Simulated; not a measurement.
```cif
data_rh
_symmetry_space_group_name_H-M 'P 1'
_symmetry_Int_Tables_number 1
_cell_length_a 2.6892
_cell_length_b 2.6892
_cell_length_c 64.3872
_cell_angle_alpha 90.000
_cell_angle_beta 90.000
_cell_angle_gamma 90.000
_cell_volume 465.63
loop_
_atom_site_label
_atom_site_type_symbol
_atom_site_fract_x
_atom_site_fract_y
_atom_site_fract_z
_atom_site_occupancy
Rh1 Rh 0.00000 0.00000 0.10872 1
Rh2 Rh 0.50000 0.50000 0.13825 1
Rh3 Rh 0.00000 0.00000 0.16778 1
Rh4 Rh 0.50000 0.50000 0.19732 1
Rh5 Rh 0.00000 0.00000 0.22685 1
Rh6 Rh 0.50000 0.50000 0.25638 1
Rh7 Rh 0.00000 0.00000 0.28592 1
Rh8 Rh 0.50000 0.50000 0.31545 1
Rh9 Rh 0.00000 0.00000 0.34498 1
Rh10 Rh 0.50000 0.50000 0.37451 1
Rh11 Rh 0.00000 0.00000 0.40405 1
Rh12 Rh 0.50000 0.50000 0.43358 1
Rh13 Rh 0.00000 0.00000 0.46311 1
Rh14 Rh 0.00000 0.00000 0.53689 1
Rh15 Rh 0.50000 0.50000 0.56642 1
Rh16 Rh 0.00000 0.00000 0.59595 1
Rh17 Rh 0.50000 0.50000 0.62549 1
Rh18 Rh 0.00000 0.00000 0.65502 1
Rh19 Rh 0.50000 0.50000 0.68455 1
Rh20 Rh 0.00000 0.00000 0.71408 1
Rh21 Rh 0.50000 0.50000 0.74362 1
Rh22 Rh 0.00000 0.00000 0.77315 1
Rh23 Rh 0.50000 0.50000 0.80268 1
Rh24 Rh 0.00000 0.00000 0.83222 1
Rh25 Rh 0.50000 0.50000 0.86175 1
Rh26 Rh 0.00000 0.00000 0.89128 1
_calc_subject 'Current across vacuum gaps: Rh(100) / 4.75 Å vacuum / Rh(100) and others'
_calc_method 'plane-wave DFT, LDA, PAW files; density and current solved under bias between two reservoirs (Landauer), atoms on ideal sites; PAW set soft_1'
_calc_program 'unnamed code'
_calc_settings_of_one_run 'cutoff 420 eV, 7×7×1 k-mesh, Fermi-Dirac occupations, smearing width 0.1 eV, left face Rh(100), right face Rh(100), gap 4.75 A, plane to plane, PAW set soft 1'
_calc_cost '3 runs, 27 min in all on 4 threads of Arm Neoverse V1, shared host (the runs of this entry)'
_calc_notes 'The program’s warnings: xc potential rough in thin density. On every other k-point the current at 4.75 Å differs by up to 2.9 % (at 0.6 V), a sign, though no proof, that the mesh serves.'
_calc_i_v_at_0p6_v_gap_3p25_a '0.6825 G0 per cell'
_calc_i_v_at_0p6_v_gap_4p75_a '0.1645 G0 per cell'
_calc_i_v_at_0p6_v_gap_6p5_a '0.005850 G0 per cell'
_calc_decay_constant_beta_over_all_gaps '1.48 Å⁻¹'
_calc_decay_constant_beta_between_the_two_widest_gaps '1.91 Å⁻¹'
_calc_apparent_barrier_2beta_2_8m_from_the_widest_gaps '3.46 eV'
```

[Logs are printed without paths, hosts, clocks, repeated set-up lines and the standing remarks that a program may print on its own settings, such as how far it seeks lower states.]

[Hosts, paths, dates, database ids (printed as entryN), source tags and the programs' standing remarks are cut or masked in the printed files.]
